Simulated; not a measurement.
# What other settings do to the phonons of GaSb (model cell, started as rocksalt type)

Aim: a phonon run on GaSb (model cell, started as rocksalt type) at the usual settings, then tests of other inputs against it.

Calculated with an electronic-structure code; DFT LDA, scalar-relativistic, plane waves, PAW.

The structure was built from a prototype and need not be the compound's stable phase.

**1. Starting point**

Symmetry: Fm-3m, No. 225, cubic system. The conventional cell has a = 5.645 Å, b = 5.645 Å, c = 5.645 Å, α = 90.00°, β = 90.00°, γ = 90.00°. Nearest to Ga lie 6 Sb at 2.82 Å. Nearest to Sb lie 6 Ga at 2.82 Å. Farther neighbours are not listed.

**2. Modes at Γ**

The cell comes from relaxations at this level that are not shown. The zone centre comes first: it holds the modes that light can see, as far as symmetry allows. No field response is asked, since the mesh shows no gap.

Input file input.yaml:

```yaml
crystal:
  lattice:
    - [0.0, 2.8225905419, 2.8225905419]
    - [2.8225905419, 0.0, 2.8225905419]
    - [2.8225905419, 2.8225905419, 0.0]
  atoms:
    - { symbol: Ga, position: [0.0, 0.0, 0.0] }
    - { symbol: Sb, position: [0.5, 0.5, 0.5] }
kpoints:
  mp_grid: { grid: [12, 12, 12] }
hamiltonian:
  xc: lda
scf:
  occupations: { method: methfessel_paxton, width: 0.15 }
output:
  eigenvalues: true
phonons:
  method: dfpt
```

Started as:

```bash
dft run input.yaml --threads 4 --pin off --max-ram 7168MiB --backend cpu --events-out ev --progress --plain --runs-dir out
```

Numbers of over 12 decimals in the logs are rounded to 6 here.

The log of the run:

```text
Engine: dft, x86_64-unknown-linux-gnu
Pseudopotentials: kind: paw
Pseudopotential: Ga, paw, valence charge 13, recommended cutoff 420 eV (normal), Ga.paw
Pseudopotential: Sb, paw, valence charge 15, recommended cutoff 420 eV (normal), Sb.paw
Functional definition: SPW92
  exchange = slater_x
  correlation = pw_c
Crystal: 2 atoms, lattice volume = 44.975 Å³
Basis set: ecut = 420 eV, 893 PW (Γ), exchange–correlation on 54×54×54 points (8 copies of the dense FFT grid, shifted against one another)
Bands: 18, of which v1, the nominal top of the filled ones, is band 14 counted from 1 (13 counted from 0)
Symmetry: 48 space group operations
k-points: 163 of 1728 (irreducible under 8 space group operations, time reversal used)
Non-local potential: Ga, projectors of the file, l = 0: 2, l = 1: 2, l = 2: 3, l = 3: 1
Non-local potential: Sb, projectors of the file, l = 0: 2, l = 1: 2, l = 2: 2, l = 3: 2
PAW form: soft (Blöchl's): semilocal exchange-correlation on the pseudo side does not see the compensation charge
PAW frozen core: Ga, regenerated for the run's functional, and the local potential with it (the file was generated under x = pbe(κ = 0.804, μ = 0.219515), c = pbe(β = 0.066725))
PAW frozen core: Sb, regenerated for the run's functional, and the local potential with it (the file was generated under x = pbe(κ = 0.804, μ = 0.219515), c = pbe(β = 0.066725))
PAW one-centre angular grid: Ga, 590 points (default); XC on 64 Gauss nodes
PAW one-centre angular grid: Sb, 590 points (default); XC on 64 Gauss nodes
Initial density: superposition of atomic densities (neutral atoms: chi_scale 0, normalization atom), corrected by the library's trained network
Initial wavefunctions: pseudopotential atomic-orbital guess
Functional: x = slater, c = lda
SCF iter   1: F=—  HF=-10042.746375 eV  |F-HF|=—  |Δ(HF+E_count)|=         —  Δρ=6.79e-3  dr2=7.19e-3  ethr=1.77e-3  ⟨swp⟩=5.2  Hψ=13989  notcnv=0
preconditioner: auto → Kerker (q_TF=auto, 2.521 Å⁻¹)  [metal: Δε(μ)=0.012 eV  Ē_g=21.420 eV  σ=0.150 eV  W_gap=0.07  n_scr=14 (ndim 8)  ℏωp=29.3 eV  f_vac=0.000  D(μ)=1.22/eV (n_scr^D=8)]
SCF iter   2: F=—  HF=-10042.742860 eV  |F-HF|=—  |Δ(HF+E_count)|=   3.51e-3  S|Δr|=    0.00e0  Δρ=3.54e-3  dr2=2.20e-3  ethr=2.57e-5  ⟨swp⟩=2.0  Hψ=5116  notcnv=0
SCF iter   3: F=—  HF=-10042.742384 eV  |F-HF|=—  |Δ(HF+E_count)|=   4.76e-4  S|Δr|=    0.00e0  Δρ=8.44e-4  dr2=1.24e-4  ethr=7.87e-6  ⟨swp⟩=2.0  Hψ=5104  notcnv=0
SCF iter   4: F=—  HF=-10042.742231 eV  |F-HF|=—  |Δ(HF+E_count)|=   1.53e-4  S|Δr|=    0.00e0  Δρ=2.37e-4  dr2=2.25e-5  ethr=4.42e-7  ⟨swp⟩=2.0  Hψ=4381  notcnv=0
SCF iter   5: F=—  HF=-10042.742226 eV  |F-HF|=—  |Δ(HF+E_count)|=   4.49e-6  S|Δr|=    0.00e0  Δρ=1.32e-4  dr2=3.61e-6  ethr=8.02e-8  ⟨swp⟩=2.0  Hψ=5218  notcnv=0
SCF iter   6: F=—  HF=-10042.742224 eV  |F-HF|=—  |Δ(HF+E_count)|=   2.30e-6  S|Δr|=    0.00e0  Δρ=2.13e-5  dr2=2.10e-7  ethr=1.29e-8  ⟨swp⟩=2.0  Hψ=5214  notcnv=0
SCF iter   7: F=—  HF=-10042.742224 eV  |F-HF|=—  |Δ(HF+E_count)|=   4.19e-7  S|Δr|=    0.00e0  Δρ=7.00e-6  dr2=2.22e-8  ethr=7.51e-10  ⟨swp⟩=3.0  Hψ=5618  notcnv=0
SCF iter   8: F=—  HF=-10042.742224 eV  |F-HF|=—  |Δ(HF+E_count)|=   1.05e-8  S|Δr|=    0.00e0  Δρ=1.07e-6  dr2=5.52e-10  ethr=7.93e-11  ⟨swp⟩=2.0  Hψ=5206  notcnv=0
SCF iter   9: F=—  HF=-10042.742224 eV  |F-HF|=—  |Δ(HF+E_count)|=  2.16e-10  S|Δr|=    0.00e0  Δρ=3.18e-7  dr2=3.84e-11  ethr=1.97e-12  ⟨swp⟩=2.0  Hψ=5182  notcnv=0
SCF iter  10: F=-10042.742224 eV  HF=-10042.742224 eV  |F-HF|=1.82e-12  |Δ(HF+E_count)|=  2.00e-11  S|Δr|=    0.00e0  Δρ=3.46e-8  dr2=6.21e-13  ethr=1.00e-12  ⟨swp⟩=5.9  Hψ=12786  notcnv=0
SCF 1 converged in 10 iterations: F = -10042.742224 eV  dr2 = 6.21e-13
  greatest PAW one-centre occupation: 0.998 electrons in one spin orbital (limit 2), on the Sb atom at site 1 (counted from 0), in its partial waves of l = 2
DFPT response loops at Γ: preconditioner auto → Kerker (q_TF=auto, 2.521 Å⁻¹) (partly filled bands, converged f_vac=0.000); β = 1.00, the filter's whole step (`scf.mixing.beta` (0.50) is not read by the response loops under this deck's `scf.mixing.preconditioner`; to damp them name `kerker` or `kerker_dos`, under which they read `scf.mixing.beta`, and type it under 1.00, their step now; both keys bind the ground state too); Broyden in place of MSR1
SCF converged after 10 iterations
Stability not checked: this state was not tested for a lower state beside it, because cold or Methfessel-Paxton smearing, or corrected tetrahedra, fill the levels in a way that the test cannot read (fill_not_monotonic; see scf.lower_state_search)
Free energy (F): -10042.742224 eV
Harris-Foulkes:  -10042.742224 eV  (|F-HF|=1.82e-12)
Internal energy: -10042.742324 eV  (E = F + TS)
E sigma→0 (E₀):  -10042.742249 eV
Entropy (-TS):   0.000100 eV (0.050 meV/atom)
Fermi energy:    10.525135 eV
--- Per-component energies (eV) ---
  E_band       = -183.162922
  E_kinetic    = 325.588628
  E_local      = -3304.749901  (includes V_loc(G=0)·N_el)
  E_nonlocal   = 791.610360
  E_hartree    = 1533.941823
  E_xc         = -207.862135
  E_vxc        = -157.356458  (∫ρ·V_xc dr)
  E_paw        = -6337.606850  (= ΣΔE_a)
  E_vpaw       = -906.139034  (= ΣTr[D̂ρ^β])
  E_aug_tail   = -0.000132  (compensation charges beyond the density's cutoff)
  E_ewald      = -2845.951421
  E_core_change = 2.287303  (= ΣΔE_core)
  E_smearing   = 0.000100  (= −TS)
  E_closure    = -0.000000  (closes the sum)
  Σ components = -10042.742224   (vs F -10042.742224, Δ=0.00e0)
--- Band table (eV; the first three rows and the last of 163) ---
  k-point 0: bands = [... 10 lower, -1.8845, 10.6481, 10.6481, 10.6481, 10.7237, 16.9073, 16.9073, 16.9073]
  k-point 1: bands = [... 10 lower, -1.7910, 9.1720, 10.6439, 10.6439, 11.9373, 16.3647, 16.3647, 16.5098]
  k-point 2: bands = [... 10 lower, -1.5119, 7.5721, 10.6467, 10.6467, 12.7097, 15.3645, 15.3645, 15.8240]
  k-point 162: bands = [... 10 lower, 1.7801, 4.4441, 6.1523, 6.1523, 12.8279, 13.9313, 17.4043, 17.4043]
--- Phonons (Γ-DFPT): 2 representative perturbations + reference, on 163 of 1728 k-points (Σ response iterations 6) ---
  k mesh reduced under 8 symmetry operations, with k and −k counted as one. Each operation leaves every solved perturbation unchanged. A smaller set is not used because it would not reduce the number of displacements times k-points to solve
  ASR residual: 1.521e-6 → 0.000e0 eV/Å²; symmetrization residual: 4.462e-5 eV/Å²
  ASR residual per site (eV/Å²): 2.01e-7 1.52e-6
  Γ frequencies (cm⁻¹): 0.00 0.00 0.00 121.17 121.17 121.17
  non-analytic LO–TO correction: not included (Born effective charges unavailable; polar crystals: no LO–TO splitting at Γ)
```

The job ended after 5.2 s (4 threads of AMD EPYC 9R45 (Zen 5), shared host; peak memory 0.73 GiB; 18 s of CPU time).

Reading the cycles: dr2 is the Hartree energy of the density residual (eV), the measure of convergence; HF is the Harris–Foulkes estimate of the energy, which meets the free energy F at convergence.

This step gave:

* volume per atom: 22.49 Å³
* gap on the k-mesh: 0 eV
* sum-rule residual before enforcement: 1.52e-6 eV/Å²
* point group: m-3m
* highest optical mode at the zone centre (no LO-TO term): 121.2 cm⁻¹
* lowest optical zone-centre mode: 121.2 cm⁻¹

Patterns of degenerate modes are one choice out of their space. Modes at Γ, with each element's share of the kinetic energy:

```tsv
mode	frequency (cm⁻¹)	symmetry	Ga %	Sb %
1	0.0	acoustic	36	64
2	0.0	acoustic	36	64
3	0.0	acoustic	36	64
4	121.2	T1u	64	36
5	121.2	T1u	64	36
6	121.2	T1u	64	36
```

Displacements in mode 5 (121.2 cm⁻¹), the largest set to 1:
```
Ga1  1.00  0.00  0.00
Sb2 -0.57  0.00  0.00
```

Before it was imposed, the acoustic sum rule was missed by 1.5e-6 eV/Å². Small misses are needed for a sound result but don't prove that mesh and cutoff are converged. The lowest optical mode is real, 121 cm⁻¹.

**3. The dispersion**

Stability and thermal properties need the whole zone. Linear response on a 4×4×4 q mesh gives force constants as far as a supercell of that size would.

Changes to input.yaml since step 2:

```diff
@@ -18 +18,8 @@
   method: dfpt
+  qmesh: [4, 4, 4]
+  temperatures: { t_max: 1000, t_step: 50 }
+  qpath:
+    path:
+      - [[0.0, 0.0, 0.0], [0.5, 0.0, 0.5], [0.625, 0.25, 0.625]]
+      - [[0.375, 0.375, 0.75], [0.0, 0.0, 0.0], [0.5, 0.5, 0.5], [0.5, 0.25, 0.75], [0.5, 0.0, 0.5]]
+    npoints: 10
```

The log of the run:

```text
[...]
Crystal: 2 atoms, lattice volume = 44.975 Å³
Basis set: ecut = 420 eV, 893 PW (Γ), exchange–correlation on 54×54×54 points (8 copies of the dense FFT grid, shifted against one another)
Bands: 18, of which v1, the nominal top of the filled ones, is band 14 counted from 1 (13 counted from 0)
Symmetry: 48 space group operations
k-points: 72 of 1728
[...]
SCF iter   1: F=—  HF=-10042.746290 eV  |F-HF|=—  |Δ(HF+E_count)|=         —  Δρ=6.81e-3  dr2=7.24e-3  ethr=1.77e-3  ⟨swp⟩=5.2  Hψ=6173  notcnv=0
[...]
SCF iter  10: F=-10042.742224 eV  HF=-10042.742224 eV  |F-HF|=0.00e0  |Δ(HF+E_count)|=  1.46e-11  S|Δr|=    0.00e0  Δρ=3.34e-8  dr2=5.56e-13  ethr=1.00e-12  ⟨swp⟩=5.8  Hψ=5536  notcnv=0
SCF 1 converged in 10 iterations: F = -10042.742224 eV  dr2 = 5.56e-13
[...]
iter 1 solved again at ethr=2.44e-7 eV; its pass at ethr=3.10e-3 eV (dr2=6.84e-5 eV) is discarded
SCF iter   1: F=—  HF=-10042.742222 eV  |F-HF|=—  |Δ(HF+E_count)|=         —  Δρ=7.42e-7  dr2=3.16e-10  ethr=2.44e-7  ⟨swp⟩=2.4  Hψ=9115  notcnv=0
eigensolver tolerance schedule: the retry pair's looser diagonalisation over-reported the residual by 216230.73 of it (diagonalisation noise at an unbounded share of the residual, at the tolerance the schedule requests for it); recorded, not acted on — ethr = c·dr2/N_el stays at c = 1.0e-1
[...]
SCF iter   2: F=—  HF=-10042.742224 eV  |F-HF|=—  |Δ(HF+E_count)|=   2.83e-6  S|Δr|=    0.00e0  Δρ=4.08e-7  dr2=7.34e-11  ethr=1.13e-12  ⟨swp⟩=4.0  Hψ=3833  notcnv=0
[...]
SCF iter   5: F=-10042.742224 eV  HF=-10042.742224 eV  |F-HF|=3.64e-12  |Δ(HF+E_count)|=  3.64e-12  S|Δr|=    0.00e0  Δρ=6.83e-8  dr2=2.80e-12  ethr=1.00e-12  ⟨swp⟩=2.1  Hψ=2592  notcnv=0
SCF 2 converged in 5 iterations: F = -10042.742224 eV  dr2 = 2.80e-12
phonons: the bands overlap, so this run is a metal and interpolates without the dipole-dipole term. If the crystal is really an insulator or semiconductor, its LO-TO splitting is missing
NSCF: frozen V_eff on 72 k-points
[...]
DFPT response loops at q = (0, 0, 0) (fractional): preconditioner auto → Kerker (q_TF=auto, 2.521 Å⁻¹) (partly filled bands, converged f_vac=0.000); β = 1.00, the filter's whole step (`scf.mixing.beta` (0.50) is not read by the response loops under this deck's `scf.mixing.preconditioner`; to damp them name `kerker` or `kerker_dos`, under which they read `scf.mixing.beta`, and type it under 1.00, their step now; both keys bind the ground state too); Broyden in place of MSR1
[...]
SCF converged after 10 iterations
[...]
Free energy (F): -10042.742224 eV
[...]
Internal energy: -10042.742324 eV  (E = F + TS)
E sigma→0 (E₀):  -10042.742249 eV
Entropy (-TS):   0.000100 eV (0.050 meV/atom)
Fermi energy:    10.525135 eV
[...]
--- Band table (eV; the first three rows and the last of 72) ---
  k-point 0: bands = [... 10 lower, -1.8845, 10.6481, 10.6481, 10.6481, 10.7237, 16.9073, 16.9073, 16.9073]
  k-point 1: bands = [... 10 lower, -1.7910, 9.1720, 10.6439, 10.6439, 11.9373, 16.3647, 16.3647, 16.5098]
  k-point 2: bands = [... 10 lower, -1.5119, 7.5721, 10.6467, 10.6467, 12.7097, 15.3645, 15.3645, 15.8240]
  k-point 71: bands = [... 10 lower, 1.7801, 4.4441, 6.1523, 6.1523, 12.8279, 13.9313, 17.4043, 17.4043]
--- Phonons (Γ-DFPT): 2 representative perturbations + reference (Σ response iterations 6) ---
  ASR residual: 2.909e-6 → 0.000e0 eV/Å²; symmetrization residual: 4.709e-5 eV/Å²
  ASR residual per site (eV/Å²): 5.79e-8 2.91e-6
  Γ frequencies (cm⁻¹): 0.00 0.00 0.00 121.17 121.17 121.17
--- Phonons (arbitrary-q DFPT): 8 irreducible q on the 4×4×4 mesh ---
  q = [0.0000, 0.0000, 0.0000] (star 1, of the zone-centre solve; hermiticity 3.93e-5, symmetrization 7.85e-12): -0.00 -0.00 0.00 121.17 121.17 121.17
  q = [0.0000, 0.0000, 0.2500] (star 8, 2 solved perturbations on 936 of 1728 k-point pairs; hermiticity 1.33e-5, symmetrization 3.49e-12): 41.84 41.84 82.67 100.04 100.04 115.90
[...]
q = [0.0000, 0.2500, 0.2500] (star 6, 4 solved perturbations in 1608 linear systems a pass and spin channel, the states on 510 of 1728 k-point pairs; hermiticity 2.23e-5, symmetrization 1.00e-12): 18.02 18.02 82.82 125.04 131.53 131.53
[...]
sum rule: each row above includes the acoustic sum rule's correction from the zone centre's row sums; it moved no ω² by more than (0.08 cm⁻¹)²
  mesh force constants: q→R imaginary residual 6.92e-18; ASR residual 2.909e-6 → 0.000e0 eV/Å²; symmetrization residual 8.882e-16 eV/Å²
  interpolated dispersion: 62 rows × 6 modes
  density of states and harmonic sums: on the 20×20×20 q-mesh, interpolated from the force constants of a 4×4×4 supercell (no non-analytic term)
  largest difference from the sums on the solved wave vectors: F 8.28e-3 eV, S 1.19e-5 and C_V 3.62e-6 eV/K
  zero-point energy: 0.035370 eV/cell   skipped modes (ω ≤ 0): 8, of them read as no rigid motion or as one in doubt: 5 (4.500e-3 modes/cell left out, lowest -10.93 cm⁻¹)   left out of the sums: 8.12e-4 of the cell's modes: C_V's classical limit lies that fraction below 3 k_B per atom; for a crystal, a wire or a layer, F and S can be off by more, and a phonons.interpolated_qmesh denser along its periods is the remedy for the sampling
```

It took 2.1 min on 4 threads; peak memory 3.4 GiB; 8.1 min of CPU time.

Numbers from this step:

```
sum-rule residual before enforcement                    : 2.91e-6 eV/Å²
lowest frequency on the path                            : -10.93 cm⁻¹
highest frequency on the path or at a solved wavevector : 152.7 cm⁻¹
lowest mode on the q mesh (acoustic modes at Γ apart)   : 14.15 cm⁻¹
```

Frequencies (cm⁻¹) solved at each irreducible wavevector; negative means imaginary. Frequencies by wavevector, by row:

```tsv
q in reciprocal lattice units	star	mode 1	mode 2	mode 3	mode 4	mode 5	mode 6
0 0 0	1	0	0	0	121.2	121.2	121.2
0 0 0.25	8	41.8	41.8	82.7	100	100	115.9
0 0 -0.5	4	78.8	78.8	108.9	113.6	113.6	138.3
0 0.25 0.25	6	18	18	82.8	125	131.5	131.5
0 0.25 -0.5	24	52	75.8	76.8	124.1	130.8	146.6
0 0.25 -0.25	12	44.6	57.9	101.5	116.7	129.7	130.2
0 -0.5 -0.5	3	14.2	14.2	51.7	140.5	140.5	148.5
0.25 -0.5 -0.25	6	47.4	47.4	96	126.5	138.3	138.3
```

Symmetry leaves 8 wavevectors to solve. The lowest mode among them, the acoustic zeros apart, lies at q = (0, -0.5, -0.5) and is real, 14.2 cm⁻¹. Between them the interpolated path dips to 11i cm⁻¹.

**4. Test: SCF threshold 1e-05 eV**

The change under test: SCF threshold 1e-05 eV. Left out, the threshold of a response run is 1e-10 eV or tighter, since second derivatives need a tighter ground state than energies do; the typed value is looser. Against the base run the input also has a 2×2×2 q mesh and a cap on SCF iterations.

Changes to input.yaml since step 3:

```diff
@@ -14,2 +14,4 @@
   occupations: { method: methfessel_paxton, width: 0.15 }
+  max_iter: 50
+  convergence: { dr2_threshold: 1.0e-05 }
 output:
@@ -18,3 +20,3 @@
   method: dfpt
-  qmesh: [4, 4, 4]
+  qmesh: [2, 2, 2]
   temperatures: { t_max: 1000, t_step: 50 }
```

The log of the run:

```text
[...]
Crystal: 2 atoms, lattice volume = 44.975 Å³
Basis set: ecut = 420 eV, 893 PW (Γ), exchange–correlation on 54×54×54 points (8 copies of the dense FFT grid, shifted against one another)
Bands: 18, of which v1, the nominal top of the filled ones, is band 14 counted from 1 (13 counted from 0)
Symmetry: 48 space group operations
k-points: 72 of 1728
[...]
SCF iter   1: F=—  HF=-10042.746290 eV  |F-HF|=—  |Δ(HF+E_count)|=         —  Δρ=6.81e-3  dr2=7.24e-3  ethr=1.77e-3  ⟨swp⟩=5.2  Hψ=6173  notcnv=0
[...]
SCF iter   6: F=-10042.742224 eV  HF=-10042.742224 eV  |F-HF|=1.91e-7  |Δ(HF+E_count)|=   1.28e-6  S|Δr|=    0.00e0  Δρ=2.21e-5  dr2=2.11e-7  ethr=1.11e-8  ⟨swp⟩=10.6  Hψ=11217  notcnv=0
SCF 1 converged in 6 iterations: F = -10042.742224 eV  dr2 = 2.11e-7
[...]
SCF iter   2: F=-10042.742224 eV  HF=-10042.742224 eV  |F-HF|=2.35e-8  |Δ(HF+E_count)|=   1.15e-7  S|Δr|=    0.00e0  Δρ=1.14e-5  dr2=5.47e-8  ethr=7.42e-10  ⟨swp⟩=4.5  Hψ=4460  notcnv=0
SCF 2 converged in 2 iterations: F = -10042.742224 eV  dr2 = 5.47e-8
[...]
SCF converged after 6 iterations
[...]
Free energy (F): -10042.742224 eV
[...]
Internal energy: -10042.742324 eV  (E = F + TS)
E sigma→0 (E₀):  -10042.742249 eV
Entropy (-TS):   0.000099 eV (0.050 meV/atom)
Fermi energy:    10.525043 eV
[...]
--- Band table (eV; the first three rows and the last of 72) ---
  k-point 0: bands = [... 10 lower, -1.8846, 10.6480, 10.6480, 10.6480, 10.7235, 16.9072, 16.9072, 16.9072]
  k-point 1: bands = [... 10 lower, -1.7911, 9.1719, 10.6438, 10.6438, 11.9371, 16.3646, 16.3646, 16.5097]
  k-point 2: bands = [... 10 lower, -1.5120, 7.5720, 10.6466, 10.6466, 12.7096, 15.3644, 15.3644, 15.8239]
  k-point 71: bands = [... 10 lower, 1.7800, 4.4440, 6.1523, 6.1523, 12.8278, 13.9311, 17.4043, 17.4043]
[...]
ASR residual: 6.742e-3 → 0.000e0 eV/Å²; symmetrization residual: 2.332e-7 eV/Å²
  ASR residual per site (eV/Å²): 6.74e-3 2.04e-3
  Γ frequencies (cm⁻¹): 0.00 0.00 0.00 121.18 121.18 121.18
--- Phonons (arbitrary-q DFPT): 3 irreducible q on the 2×2×2 mesh ---
[...]
interpolated dispersion: 62 rows × 6 modes
[...]
zero-point energy: 0.035723 eV/cell   skipped modes (ω ≤ 0): 3   left out of the sums: 6.25e-5 of the cell's modes: C_V's classical limit lies that fraction below 3 k_B per atom; for a crystal, a wire or a layer, F and S can be off by more, and a phonons.interpolated_qmesh denser along its periods is the remedy for the sampling
```

Run time: 23 s. Hardware: 4 threads; peak memory 1.3 GiB; 87 s of CPU time.

Numbers from this step:

- sum-rule residual before enforcement: 0.006742 eV/Å²
- lowest frequency on the path: 0 cm⁻¹
- highest frequency on the path or at a solved wavevector: 148.5 cm⁻¹
- mean frequency: 96.1 cm⁻¹
- Debye temperature (second moment): 192 K
- logarithmic mean frequency: 86.1 cm⁻¹
- lowest mode on the q mesh (acoustic modes at Γ apart): 14.14 cm⁻¹
- zero-point energy per atom: 17.86 meV
- heat capacity at 300 K: 24.44 J/(mol atoms K)
- vibrational entropy at 300 K: 47.26 J/(mol atoms K)

Frequencies (cm⁻¹) solved at each irreducible wavevector; negative means imaginary. Frequencies by wavevector, by row:

```tsv
q in reciprocal lattice units	star	mode 1	mode 2	mode 3	mode 4	mode 5	mode 6
0 0 0	1	0	0	0	121.2	121.2	121.2
0 0 -0.5	4	78.8	78.8	108.9	113.6	113.6	138.3
0 -0.5 -0.5	3	14.1	14.1	51.7	140.5	140.5	148.5
```

Patterns of degenerate modes are one choice out of their space. Modes at Γ, with each element's share of the kinetic energy:

```tsv
mode	frequency (cm⁻¹)	symmetry	Ga %	Sb %
1	0.0	acoustic	36	64
2	0.0	acoustic	36	64
3	0.0	acoustic	36	64
4	121.2	T1u	64	36
5	121.2	T1u	64	36
6	121.2	T1u	64	36
```

With SCF threshold 1e-05 eV the modes at Γ move by less than 0.1 cm⁻¹.

[end of part 1 of 2]

[Logs are printed without paths, hosts, clocks, repeated set-up lines and the standing remarks that a program may print on its own settings, such as how far it seeks lower states.]

[Hosts, paths, dates, database ids (printed as entryN), source tags and the programs' standing remarks are cut or masked in the printed files.]
